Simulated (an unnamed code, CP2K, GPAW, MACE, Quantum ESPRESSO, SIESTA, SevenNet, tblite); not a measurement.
**A faulty CP2K run on Ag(111)/Be(0001) interface (62 atoms)**

Program: CP2K 2026.2, a calculation on a cell of 14 Ag and 48 Be, 10.6 Å³ an atom.

input.inp

```
&GLOBAL
  PROJECT cell
  RUN_TYPE ENERGY_FORCE
  PRINT_LEVEL LOW
&END GLOBAL
&FORCE_EVAL
  METHOD QS
  STRESS_TENSOR ANALYTICAL
  &DFT
    BASIS_SET_FILE_NAME BASIS_MOLOPT
    POTENTIAL_FILE_NAME GTH_POTENTIALS
    &MGRID
      CUTOFF 600
      REL_CUTOFF 50
      NGRIDS 5
    &END MGRID
    &QS
      EPS_DEFAULT 1.0E-12
    &END QS
    &SCF
      SCF_GUESS ATOMIC
      EPS_SCF 1.0E-06
      MAX_SCF 60
      ADDED_MOS 32
      &DIAGONALIZATION
        ALGORITHM STANDARD
      &END DIAGONALIZATION
      &SMEAR ON
        METHOD FERMI_DIRAC
        ELECTRONIC_TEMPERATURE [K] 580
      &END SMEAR
      &MIXING
        METHOD BROYDEN_MIXING
        ALPHA 0.15
        NBROYDEN 8
      &END MIXING
      &PRINT
        &RESTART OFF
        &END RESTART
      &END PRINT
    &END SCF
    &XC
      &XC_FUNCTIONAL PBE96
      &END XC_FUNCTIONAL
    &END XC
    &PRINT
      &MULLIKEN ON
      &END MULLIKEN
      &HIRSHFELD ON
        SHAPE_FUNCTION DENSITY
      &END HIRSHFELD
      &MO ON
        EIGENVALUES T
        OCCUPATION_NUMBERS T
        MO_INDEX_RANGE 162 185
        &EACH
          QS_SCF 0
        &END EACH
        ADD_LAST NUMERIC
      &END MO
    &END PRINT
  &END DFT
  &SUBSYS
    &CELL
      A 7.78060 0.00000 0.00000
      B 3.89030 6.73820 0.00000
      C 0.00000 0.00000 12.53554
    &END CELL
    &TOPOLOGY
      COORD_FILE_NAME structure.xyz
      COORD_FILE_FORMAT XYZ
    &END TOPOLOGY
    &KIND Ag
      BASIS_SET DZVP-MOLOPT-SR-GTH-q11
      POTENTIAL GTH-PBE-q11
    &END KIND
    &KIND Be
      BASIS_SET DZVP-MOLOPT-SR-GTH-q4
      POTENTIAL GTH-PBE-q4
    &END KIND
  &END SUBSYS
  &PRINT
    &FORCES ON
    &END FORCES
    &STRESS_TENSOR ON
    &END STRESS_TENSOR
  &END PRINT
&END FORCE_EVAL
```

structure.xyz

```xyz
62

Ag 3.37950 3.91139 0.01905
Ag 6.66128 3.20024 2.33249
Ag 6.13100 4.88378 0.01366
Ag 9.41962 4.18489 2.32735
Ag 8.89245 5.78771 12.44917
Ag 4.46272 5.12117 2.29639
Ag 3.94760 6.72290 12.50558
Ag 7.21180 6.11970 2.35079
Ag 2.82848 0.96747 0.00188
Ag 6.15107 0.35477 2.31343
[... 48 atom lines left out ...]
Be 6.34084 5.59560 4.72740
Be 5.66214 4.50307 6.51447
Be 6.25245 5.65315 8.24137
Be 5.62456 4.54970 10.13837
```

On the command line:

```bash
> OMP_NUM_THREADS=1 mpirun -np 4 cp2k.psmp -i input.inp > output.txt
```

Log:

```text
*   ___                                                                       *
 *  /   \                                                                      *
 * [ABORT]                                                                     *
 *  \___/                   invalid value for enumeration:PBE96                *
 *    |                                                                        *
 *  O/|                                                                        *
 * /| |                                                                        *
```

Wall time 0.72 s (4 MPI ranks of Arm Neoverse V1, shared host); peak memory 0.57 GiB.

Banners, paths, timers and routine set-up lines are dropped from the logs unmarked, and long logs keep their key lines alone; longer cuts are marked.

Q: Find the fault and mend it.

An unknown functional: functional pbe96. The sound run has functional pbe.

The program stopped at the start.

[Also dropped from logs without a mark: logging warnings of Python, and SIESTA's first energy breakdown and zero terms.]

[Logs are printed without paths, hosts, clocks, repeated set-up lines and the standing remarks that a program may print on its own settings, such as how far it seeks lower states.]

[Hosts, paths, dates, database ids (printed as entryN), source tags and the programs' standing remarks are cut or masked in the printed files.]

[This study's Quantum ESPRESSO runs used version 7.5.]
